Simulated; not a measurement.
# What other settings do to the phonons of Li5Sc (built on the sites of a database entry of YCu5)

Aim: a phonon run on Li5Sc (built on the sites of a database entry of YCu5) at the usual settings, then tests of other inputs against it.

Method: DFT LDA, scalar-relativistic, plane waves, norm-conserving pseudopotentials.

The structure was built from a prototype and need not be the compound's stable phase.

## Step 1: Set-up

It takes space group P6/mmm (No. 191, hexagonal). Conventional cell: a = 5.459 Å, b = 5.459 Å, c = 4.405 Å, α = 90.00°, β = 90.00°, γ = 120.00°. Sc has 18 Li at 3.15 to 3.51 Å nearest. Nearest to Li lie 8 Li at 2.71 to 2.73 Å and 4 Sc at 3.51 Å. Nearest to Li lie 9 Li at 2.71 to 3.15 Å and 3 Sc at 3.15 Å. Farther neighbours are not listed.

## Step 2: Linear response at the zone centre

The cell comes from relaxations at this level that are not shown. The zone centre comes first: it holds the modes that light can see, as far as symmetry allows. No field response is asked, since the mesh shows no gap.

input.yaml

```yaml
crystal:
  lattice:
    - [5.4587728257, -3.2997e-06, 0.0]
    - [-2.7293835553, 4.7274375904, 0.0]
    - [0.0, 0.0, 4.4051032889]
  atoms:
    - { symbol: Sc, position: [0.0, 0.0, 0.0] }
    - { symbol: Li, position: [0.5, 0.0, 0.5] }
    - { symbol: Li, position: [0.5, 0.5, 0.5] }
    - { symbol: Li, position: [0.0, 0.5, 0.5] }
    - { symbol: Li, position: [0.3333333333, 0.6666666667, 0.0] }
    - { symbol: Li, position: [0.6666666667, 0.3333333333, 0.0] }
kpoints:
  mp_grid: { grid: [6, 6, 8] }
hamiltonian:
  xc: lda
  pseudopotentials: { kind: nc }
scf:
  occupations: { method: methfessel_paxton, width: 0.15 }
output:
  eigenvalues: true
phonons:
  method: dfpt
```

On the command line:

```
$ dft run input.yaml --threads 8 --pin off --max-ram 14336MiB --backend cpu --events-out ev --progress --plain --runs-dir out
```

The program printed:

```text
zone centre: on kpoints.mp_grid the ground state, and the responses unless they are solved on pairs of k-points, stand on 100 of the mesh's 288 k-points, reduced under 2 symmetry operations, with k and −k counted as one. Each operation leaves every solved displacement unchanged or reverses it
Engine: dft, aarch64-unknown-linux-gnu
Pseudopotentials: kind: nc
Pseudopotential: Sc, nc, valence charge 11, recommended cutoff 1061.244064 eV (normal), Sc.nc.paw (PseudoDojo's, or run here from an input of PseudoDojo's: the run reads no file of this project's for it)
Pseudopotential: Li, nc, valence charge 3, recommended cutoff 1006.821291 eV (normal), Li.nc.paw (PseudoDojo's, or run here from an input of PseudoDojo's: the run reads no file of this project's for it)
Functional definition: SPW92
  exchange = slater_x
  correlation = pw_c
Crystal: 6 atoms, lattice volume = 113.678 Å³
Basis set: ecut = 1061.244064 eV, 8945 PW (Γ), exchange–correlation on 120×120×96 points (8 copies of the dense FFT grid, shifted against one another)
Bands: 19, of which v1, the nominal top of the filled ones, is band 13 counted from 1 (12 counted from 0)
Symmetry: 24 space group operations
k-points: 100 of 288 (irreducible under 2 space group operations, time reversal used)
Non-local potential: Sc, projectors of the file, l = 0: 2, l = 1: 2, l = 2: 2
Non-local potential: Li, projectors of the file, l = 0: 2, l = 1: 2
Initial density: superposition of atomic densities (chi_scale 0.1, normalization cell, long waves kept (reshape's long-wave potential 0.00 eV rms))
Initial wavefunctions: pseudopotential atomic-orbital guess
Functional: x = slater, c = lda
SCF iter   1: F=—  HF=-2284.770792 eV  |F-HF|=—  |Δ(HF+E_count)|=         —  Δρ=4.56e-2  dr2=8.04e0  ethr=3.10e-3  ⟨swp⟩=5.8  Hψ=9747  notcnv=0
preconditioner: auto → Kerker (q_TF=auto, 2.134 Å⁻¹)  [metal: Δε(μ)=0.046 eV  Ē_g=3.276 eV  σ=0.150 eV  W_gap=0.25  n_scr=20 (ndim 8)  ℏωp=9.9 eV  f_vac=0.000  D(μ)=4.07/eV (n_scr^D=26)]
SCF iter   2: F=—  HF=-2283.148303 eV  |F-HF|=—  |Δ(HF+E_count)|=    1.62e0  S|Δr|=    0.00e0  Δρ=1.62e-2  dr2=1.20e0  ethr=3.10e-3  ⟨swp⟩=3.1  Hψ=5162  notcnv=0  defer=50
SCF iter   3: F=—  HF=-2282.948223 eV  |F-HF|=—  |Δ(HF+E_count)|=   2.00e-1  S|Δr|=    0.00e0  Δρ=1.11e-2  dr2=1.53e-1  ethr=3.10e-3  ⟨swp⟩=3.1  Hψ=3156  notcnv=0  defer=50
SCF iter   4: F=—  HF=-2282.964864 eV  |F-HF|=—  |Δ(HF+E_count)|=   1.66e-2  S|Δr|=    0.00e0  Δρ=1.03e-2  dr2=3.35e-1  ethr=5.88e-4  ⟨swp⟩=3.0  Hψ=4271  notcnv=0  defer=35
SCF iter   5: F=—  HF=-2282.927701 eV  |F-HF|=—  |Δ(HF+E_count)|=   3.72e-2  S|Δr|=    0.00e0  Δρ=5.18e-3  dr2=8.40e-2  ethr=5.88e-4  ⟨swp⟩=1.6  Hψ=2469  notcnv=0  defer=16
SCF iter   6: F=—  HF=-2282.917149 eV  |F-HF|=—  |Δ(HF+E_count)|=   1.06e-2  S|Δr|=    0.00e0  Δρ=1.77e-3  dr2=9.60e-3  ethr=3.23e-4  ⟨swp⟩=1.6  Hψ=1977  notcnv=0  defer=16
SCF iter   7: F=—  HF=-2282.915996 eV  |F-HF|=—  |Δ(HF+E_count)|=   1.15e-3  S|Δr|=    0.00e0  Δρ=5.68e-5  dr2=1.01e-5  ethr=3.69e-5  ⟨swp⟩=1.7  Hψ=2092  notcnv=0  defer=16
SCF iter   8: F=—  HF=-2282.916031 eV  |F-HF|=—  |Δ(HF+E_count)|=   3.55e-5  S|Δr|=    0.00e0  Δρ=6.36e-5  dr2=9.22e-6  ethr=3.89e-8  ⟨swp⟩=2.1  Hψ=3359  notcnv=0  defer=16
SCF iter   9: F=—  HF=-2282.916024 eV  |F-HF|=—  |Δ(HF+E_count)|=   7.58e-6  S|Δr|=    0.00e0  Δρ=3.62e-5  dr2=3.11e-6  ethr=3.55e-8  ⟨swp⟩=1.1  Hψ=1901  notcnv=0  defer=16
SCF iter  10: F=—  HF=-2282.916033 eV  |F-HF|=—  |Δ(HF+E_count)|=   9.70e-6  S|Δr|=    0.00e0  Δρ=7.91e-6  dr2=1.19e-7  ethr=1.20e-8  ⟨swp⟩=1.7  Hψ=2002  notcnv=0  defer=16
SCF iter  11: F=—  HF=-2282.916131 eV  |F-HF|=—  |Δ(HF+E_count)|=   9.73e-5  S|Δr|=    0.00e0  Δρ=6.59e-7  dr2=6.37e-10  ethr=4.58e-10  ⟨swp⟩=2.1  Hψ=2245  notcnv=0  defer=16
SCF iter  12: F=—  HF=-2282.916131 eV  |F-HF|=—  |Δ(HF+E_count)|=  5.32e-11  S|Δr|=    0.00e0  Δρ=2.18e-7  dr2=6.88e-11  ethr=2.45e-12  ⟨swp⟩=2.0  Hψ=3230  notcnv=0  defer=16
SCF iter  13: F=-2282.916131 eV  HF=-2282.916131 eV  |F-HF|=0.00e0  |Δ(HF+E_count)|=  9.55e-12  S|Δr|=    0.00e0  Δρ=2.83e-8  dr2=3.74e-13  ethr=1.00e-12  ⟨swp⟩=7.4  Hψ=8868  notcnv=0
SCF 1 converged in 13 iterations: F = -2282.916131 eV  dr2 = 3.74e-13
DFPT response loops at Γ: preconditioner auto → Kerker (q_TF=auto, 2.134 Å⁻¹) (partly filled bands, converged f_vac=0.000); β = 1.00, the filter's whole step (`scf.mixing.beta` (0.50) is not read by the response loops under this deck's `scf.mixing.preconditioner`; to damp them name `kerker` or `kerker_dos`, under which they read `scf.mixing.beta`, and type it under 1.00, their step now; both keys bind the ground state too); Broyden in place of MSR1
SCF converged after 13 iterations
Stability not checked: this state was not tested for a lower state beside it, because cold or Methfessel-Paxton smearing, or corrected tetrahedra, fill the levels in a way that the test cannot read (fill_not_monotonic; see scf.lower_state_search)
Free energy (F): -2282.916131 eV
Harris-Foulkes:  -2282.916131 eV  (|F-HF|=0.00e0)
Internal energy: -2282.920973 eV  (E = F + TS)
E sigma→0 (E₀):  -2282.917341 eV
Entropy (-TS):   0.004842 eV (0.807 meV/atom)
Fermi energy:    2.871195 eV
--- Per-component energies (eV) ---
  E_band       = -659.487361
  E_kinetic    = 1184.859046
  E_local      = -1996.347099  (includes V_loc(G=0)·N_el)
  E_nonlocal   = -557.128428
  E_hartree    = 606.124497
  E_xc         = -431.835725
  E_vxc        = -503.119875  (∫ρ·V_xc dr)
  E_ewald      = -1088.593264
  E_smearing   = 0.004842  (= −TS)
  E_closure    = 0.000000  (closes the sum)
  Σ components = -2282.916131   (vs F -2282.916131, Δ=0.00e0)
--- Band table (eV; the first three rows and the last of 100) ---
  k-point 0: bands = [... 9 lower, -1.0852, 2.7051, 2.7051, 3.1416, 3.4506, 3.7601, 3.7770, 3.7770, ... 2 higher]
  k-point 1: bands = [... 9 lower, -0.9887, 2.7161, 2.7161, 2.8240, 3.4400, 3.5202, 3.5202, 3.7985, ... 2 higher]
  k-point 2: bands = [... 9 lower, -0.7055, 2.0703, 2.7433, 2.7433, 3.2594, 3.2594, 3.4144, 4.0286, ... 2 higher]
  k-point 99: bands = [... 9 lower, 1.3065, 1.4306, 1.7725, 1.8865, 3.0088, 3.5718, 3.6078, 3.6511, ... 2 higher]
--- Phonons (Γ-DFPT): 7 representative perturbations + reference, on 100 of 288 k-points (Σ response iterations 27) ---
  k mesh reduced under 2 symmetry operations, with k and −k counted as one. Each operation leaves every solved displacement unchanged or reverses it
  ASR residual: 1.217e-4 → 0.000e0 eV/Å²; symmetrization residual: 2.519e-6 eV/Å²
  ASR residual per site (eV/Å²): 1.22e-4 1.01e-6 7.97e-7 7.97e-7 7.96e-6 7.96e-6
  Γ frequencies (cm⁻¹): -168.14 0.00 0.00 0.00 90.93 117.68 117.68 231.03 231.03 288.85 288.85 291.01 291.01 331.79 331.79 373.46 451.31 469.91
  non-analytic LO–TO correction: not included (Born effective charges unavailable; polar crystals: no LO–TO splitting at Γ)
```

It took 61 s on 8 threads of Arm Neoverse V2, shared host; peak memory 2.5 GiB.

Numbers from this step:

* volume per atom: 18.95 Å³
* gap on the k-mesh: 0 eV
* sum-rule residual before enforcement: 1.22e-4 eV/Å²
* point group: 6/mmm
* highest optical mode at the zone centre (no LO-TO term): 469.9 cm⁻¹
* lowest optical zone-centre mode: -168.1 cm⁻¹

Patterns of degenerate modes are one choice out of their space. The modes at Γ (shares of kinetic energy by element, %) (negative means imaginary):

```tsv
mode	frequency (cm⁻¹)	symmetry	Sc %	Li %
1	-168.1	B1u	0	100
2	0.0	acoustic	56	44
3	0.0	acoustic	56	44
4	0.0	acoustic	56	44
5	90.9	A2u	44	56
6	117.7	E1u	26	74
7	117.7	E1u	26	74
8	231.0	E1u	16	84
9	231.0	E1u	16	84
10	288.9	E2g	0	100
11	288.9	E2g	0	100
12	291.0	E2u	0	100
13	291.0	E2u	0	100
14	331.8	E1u	1	99
15	331.8	E1u	1	99
16	373.5	B1g	0	100
17	451.3	A2u	0	100
18	469.9	B2u	0	100
```

Displacements in mode 1 (-168.1 cm⁻¹), the largest set to 1:
```
Sc1  0.00  0.00  0.00
Li2  1.00  0.00  0.00
Li3 -0.50 -0.87  0.00
Li4 -0.50  0.87  0.00
Li5  0.00  0.00  0.00
Li6  0.00  0.00  0.00
```

Displacements in mode 11 (288.9 cm⁻¹), the largest set to 1:
```
Sc1  0.00  0.00  0.00
Li2  0.00  0.00  0.00
Li3  0.00  0.00  0.00
Li4  0.00  0.00  0.00
Li5 -0.01 -1.00  0.00
Li6  0.01  1.00  0.00
```

Before it was imposed, the acoustic sum rule was missed by 1.2e-4 eV/Å². Small misses are needed for a sound result but don't prove that mesh and cutoff are converged. The lowest optical mode is imaginary, 168.1i cm⁻¹, so the energy falls along it.

## Step 3: The dispersion

Stability and thermal properties need the whole zone. Linear response on a 2×2×2 q mesh gives force constants as far as a supercell of that size would.

input.yaml: that of step 2 with these lines changed.

```diff
@@ -23 +23,9 @@
   method: dfpt
+  qmesh: [2, 2, 2]
+  temperatures: { t_max: 1000, t_step: 50 }
+  qpath:
+    path:
+      - [[0.0, 0.0, 0.0], [0.5, 0.0, 0.0], [0.33333333, 0.33333333, 0.0], [0.0, 0.0, 0.0], [0.0, 0.0, 0.5], [0.5, 0.0, 0.5], [0.33333333, 0.33333333, 0.5], [0.0, 0.0, 0.5]]
+      - [[0.5, 0.0, 0.5], [0.5, 0.0, 0.0]]
+      - [[0.33333333, 0.33333333, 0.5], [0.33333333, 0.33333333, 0.0]]
+    npoints: 10
```

The program printed:

```text
Warning: phonons: the dynamical matrix that this run interpolates holds no multipole term above the dipole-dipole one, and a site of this crystal is no centre of inversion, so its interpolated transverse optical and acoustic branches and sound speeds can stay off near Gamma, and the density of states and the thermodynamics with them. What a run solves at a wave vector of phonons.qpoints, Gamma apart, where the deck admits one, is free of this, and under fd what a larger phonons.supercell samples
[...]
Crystal: 6 atoms, lattice volume = 113.678 Å³
Basis set: ecut = 1061.244064 eV, 8945 PW (Γ), exchange–correlation on 120×120×96 points (8 copies of the dense FFT grid, shifted against one another)
Bands: 19, of which v1, the nominal top of the filled ones, is band 13 counted from 1 (12 counted from 0)
Symmetry: 24 space group operations
k-points: 35 of 288
[...]
SCF iter   1: F=—  HF=-2284.770780 eV  |F-HF|=—  |Δ(HF+E_count)|=         —  Δρ=4.56e-2  dr2=8.04e0  ethr=3.10e-3  ⟨swp⟩=5.8  Hψ=3371  notcnv=0
[...]
SCF iter  14: F=-2282.916131 eV  HF=-2282.916131 eV  |F-HF|=2.27e-12  |Δ(HF+E_count)|=  4.55e-13  S|Δr|=    0.00e0  Δρ=2.54e-8  dr2=9.93e-13  ethr=1.00e-12  ⟨swp⟩=5.5  Hψ=2682  notcnv=0
SCF 1 converged in 14 iterations: F = -2282.916131 eV  dr2 = 9.93e-13
[...]
iter 1 solved again at ethr=5.87e-7 eV; its pass at ethr=3.10e-3 eV (dr2=1.53e-4 eV) is discarded
SCF iter   1: F=—  HF=-2282.916037 eV  |F-HF|=—  |Δ(HF+E_count)|=         —  Δρ=6.11e-7  dr2=1.74e-10  ethr=5.87e-7  ⟨swp⟩=3.1  Hψ=5098  notcnv=0
eigensolver tolerance schedule: the retry pair's looser diagonalisation over-reported the residual by 877424.99 of it (diagonalisation noise at an unbounded share of the residual, at the tolerance the schedule requests for it); recorded, not acted on — ethr = c·dr2/N_el stays at c = 1.0e-1
[...]
SCF iter   2: F=—  HF=-2282.916131 eV  |F-HF|=—  |Δ(HF+E_count)|=   9.34e-5  S|Δr|=    0.00e0  Δρ=4.47e-7  dr2=2.15e-10  ethr=1.00e-12  ⟨swp⟩=4.0  Hψ=2081  notcnv=0
[...]
SCF iter   5: F=-2282.916131 eV  HF=-2282.916131 eV  |F-HF|=4.09e-12  |Δ(HF+E_count)|=  2.27e-12  S|Δr|=    0.00e0  Δρ=1.01e-7  dr2=5.11e-12  ethr=1.00e-12  ⟨swp⟩=2.6  Hψ=1290  notcnv=0
SCF 2 converged in 5 iterations: F = -2282.916131 eV  dr2 = 5.11e-12
phonons: the bands overlap, so this run is a metal and interpolates without the dipole-dipole term. If the crystal is really an insulator or semiconductor, its LO-TO splitting is missing
NSCF: frozen V_eff on 35 k-points
[...]
DFPT response loops at q = (0, 0, 0) (fractional): preconditioner auto → Kerker (q_TF=auto, 2.134 Å⁻¹) (partly filled bands, converged f_vac=0.000); β = 1.00, the filter's whole step (`scf.mixing.beta` (0.50) is not read by the response loops under this deck's `scf.mixing.preconditioner`; to damp them name `kerker` or `kerker_dos`, under which they read `scf.mixing.beta`, and type it under 1.00, their step now; both keys bind the ground state too); Broyden in place of MSR1
[...]
SCF converged after 14 iterations
[...]
Free energy (F): -2282.916131 eV
[...]
Internal energy: -2282.920973 eV  (E = F + TS)
E sigma→0 (E₀):  -2282.917341 eV
Entropy (-TS):   0.004842 eV (0.807 meV/atom)
Fermi energy:    2.871195 eV
[...]
--- Band table (eV; the first three rows and the last of 35) ---
  k-point 0: bands = [... 9 lower, -1.0852, 2.7051, 2.7051, 3.1416, 3.4506, 3.7601, 3.7770, 3.7770, ... 2 higher]
  k-point 1: bands = [... 9 lower, -0.9887, 2.7161, 2.7161, 2.8240, 3.4400, 3.5202, 3.5202, 3.7985, ... 2 higher]
  k-point 2: bands = [... 9 lower, -0.7055, 2.0703, 2.7433, 2.7433, 3.2594, 3.2594, 3.4144, 4.0286, ... 2 higher]
  k-point 34: bands = [... 9 lower, 1.7661, 1.7661, 1.8282, 2.0326, 2.0326, 2.4216, 4.0233, 4.0233, ... 2 higher]
--- Phonons (Γ-DFPT): 7 representative perturbations + reference (Σ response iterations 21) ---
  ASR residual: 6.234e-5 → 0.000e0 eV/Å²; symmetrization residual: 1.583e-6 eV/Å²
  ASR residual per site (eV/Å²): 6.23e-5 4.57e-6 4.20e-6 4.20e-6 6.38e-6 6.38e-6
[...]
--- Phonons (arbitrary-q DFPT): 4 irreducible q on the 2×2×2 mesh ---
  q = [0.0000, 0.0000, 0.0000] (star 1, of the zone-centre solve; hermiticity 9.30e-7, symmetrization 2.03e-7): -168.14 -0.00 -0.00 0.00 90.93 117.68 117.68 231.03 231.03 288.85 288.85 291.01 291.01 331.79 331.79 373.46 451.31 469.91
  q = [0.0000, 0.0000, -0.5000] (star 1, 7 solved perturbations in 535 linear systems a pass and spin channel, the states on 100 of 288 k-point pairs; hermiticity 1.01e-7, symmetrization 6.70e-8, the responses' own estimated error 1.5e-5 eV/Å²): -192.45 -39.47 55.62 55.62 59.45 59.45 89.04 89.04 212.67 233.55 233.55 290.49 309.39 309.39 330.74 364.38 364.38 512.63
[...]
sum rule: each row above includes the acoustic sum rule's correction from the zone centre's row sums; it moved no ω² by more than (0.61 cm⁻¹)²
  mesh force constants: q→R imaginary residual 1.33e-17; ASR residual 6.234e-5 → 0.000e0 eV/Å²; symmetrization residual 3.109e-15 eV/Å²
  interpolated dispersion: 93 rows × 18 modes
  density of states and harmonic sums: on the 14×14×14 q-mesh, interpolated from the force constants of a 2×2×2 supercell (no non-analytic term)
  largest difference from the sums on the solved wave vectors: F 2.26e-1 eV, S 3.05e-4 and C_V 8.00e-5 eV/K
  zero-point energy: 0.249833 eV/cell   skipped modes (ω ≤ 0): 267, of them read as no rigid motion or as one in doubt: 264 (1.335e0 modes/cell left out, lowest -192.45 cm⁻¹)   left out of the sums: 7.42e-2 of the cell's modes: C_V's classical limit lies that fraction below 3 k_B per atom; for a crystal, a wire or a layer, F and S can be off by more, and a phonons.interpolated_qmesh denser along its periods is the remedy for the sampling
```

Run time: 3.8 min. Hardware: 8 threads; peak memory 2.1 GiB; 29 min of CPU time.

This step gave:

- sum-rule residual before enforcement: 6.23e-5 eV/Å²
- lowest frequency on the path: -192.5 cm⁻¹
- highest frequency on the path or at a solved wavevector: 512.6 cm⁻¹
- lowest mode on the q mesh (acoustic modes at Γ apart): -192.4 cm⁻¹

Frequencies (cm⁻¹) solved at each irreducible wavevector; negative means imaginary. Frequencies by wavevector, by row:

```tsv
q in reciprocal lattice units	star	mode 1	mode 2	mode 3	mode 4	mode 16	mode 17	mode 18
0 0 0	1	-168.1	0	0	0	373.5	451.3	469.9
0 0 -0.5	1	-192.4	-39.5	55.6	55.6	364.4	364.4	512.6
0 -0.5 0	3	-87.9	68	88.6	110.2	415.7	433.3	435.2
0 -0.5 -0.5	3	-99.7	-48.9	-37.8	106.3	359.1	412.9	467.1
```

Symmetry leaves 4 wavevectors to solve. The lowest mode among them, the acoustic zeros apart, lies at q = (0, 0, -0.5) and is imaginary, 192.4i cm⁻¹, so the energy falls along it.

## Step 4: Test: three SCF iterations

The change under test: three SCF iterations. The ground state may not be reached. Against the base run the input also has no q mesh.

input.yaml, the sections that differ from step 3:

```yaml
scf:
  occupations: { method: methfessel_paxton, width: 0.15 }
  max_iter: 3
phonons:
  method: dfpt
# crystal, kpoints, hamiltonian, output: as in step 3
```

The program printed:

```text
zone centre: on kpoints.mp_grid the ground state, and the responses unless they are solved on pairs of k-points, stand on 100 of the mesh's 288 k-points, reduced under 2 symmetry operations, with k and −k counted as one. Each operation leaves every solved displacement unchanged or reverses it
Engine: dft, aarch64-unknown-linux-gnu
Pseudopotentials: kind: nc
Pseudopotential: Sc, nc, valence charge 11, recommended cutoff 1061.244064 eV (normal), Sc.nc.paw (PseudoDojo's, or run here from an input of PseudoDojo's: the run reads no file of this project's for it)
Pseudopotential: Li, nc, valence charge 3, recommended cutoff 1006.821291 eV (normal), Li.nc.paw (PseudoDojo's, or run here from an input of PseudoDojo's: the run reads no file of this project's for it)
Functional definition: SPW92
  exchange = slater_x
  correlation = pw_c
Crystal: 6 atoms, lattice volume = 113.678 Å³
Basis set: ecut = 1061.244064 eV, 8945 PW (Γ), exchange–correlation on 120×120×96 points (8 copies of the dense FFT grid, shifted against one another)
Bands: 19, of which v1, the nominal top of the filled ones, is band 13 counted from 1 (12 counted from 0)
Symmetry: 24 space group operations
k-points: 100 of 288 (irreducible under 2 space group operations, time reversal used)
Non-local potential: Sc, projectors of the file, l = 0: 2, l = 1: 2, l = 2: 2
Non-local potential: Li, projectors of the file, l = 0: 2, l = 1: 2
Initial density: superposition of atomic densities (chi_scale 0.1, normalization cell, long waves kept (reshape's long-wave potential 0.00 eV rms))
Initial wavefunctions: pseudopotential atomic-orbital guess
Functional: x = slater, c = lda
SCF iter   1: F=—  HF=-2284.771412 eV  |F-HF|=—  |Δ(HF+E_count)|=         —  Δρ=4.57e-2  dr2=8.08e0  ethr=3.10e-3  ⟨swp⟩=5.2  Hψ=21848  notcnv=0
preconditioner: auto → Kerker (q_TF=auto, 2.134 Å⁻¹)  [metal: Δε(μ)=0.046 eV  Ē_g=3.276 eV  σ=0.150 eV  W_gap=0.25  n_scr=20 (ndim 8)  ℏωp=9.9 eV  f_vac=0.000  D(μ)=4.07/eV (n_scr^D=26)]
SCF iter   2: F=—  HF=-2283.146437 eV  |F-HF|=—  |Δ(HF+E_count)|=    1.62e0  S|Δr|=    0.00e0  Δρ=1.61e-2  dr2=1.16e0  ethr=3.10e-3  ⟨swp⟩=5.8  Hψ=15895  notcnv=0
SCF iter   3: F=—  HF=-2282.945669 eV  |F-HF|=—  |Δ(HF+E_count)|=   2.01e-1  S|Δr|=    0.00e0  Δρ=1.06e-2  dr2=1.37e-1  ethr=3.10e-3  ⟨swp⟩=6.7  Hψ=15153  notcnv=0
Error: did not converge after 3 iterations: dr2 = 1.37e-1 (threshold 1.00e-11), under the density mixer `msr1`, which `scf.mixing.algorithm: auto` chose by the deck's other keys (type `scf.mixing.algorithm: msr1` to keep it); raise `scf.max_iter`, which need not help a stalled SCF, or adjust the mixing (`scf.mixing`) or, under a smearing, its width (`scf.occupations.width`, in either direction: another width is another result); this SCF holds its density and magnetisation to the symmetry operations that it keeps, and cannot end on a state that breaks one of them: if the state sought breaks one, re-run with `crystal.symmetry.detect: [rest of the remark cut]
```

Elapsed: 4.9 s, on 8 threads; peak memory 1 GiB.

The run stopped without converging, so none of its numbers is a property of the system.

The fault put into the input: too few SCF iterations.

[end of part 1 of 2]

[Logs are printed without paths, hosts, clocks, repeated set-up lines and the standing remarks that a program may print on its own settings, such as how far it seeks lower states.]

[Hosts, paths, dates, database ids (printed as entryN), source tags and the programs' standing remarks are cut or masked in the printed files.]
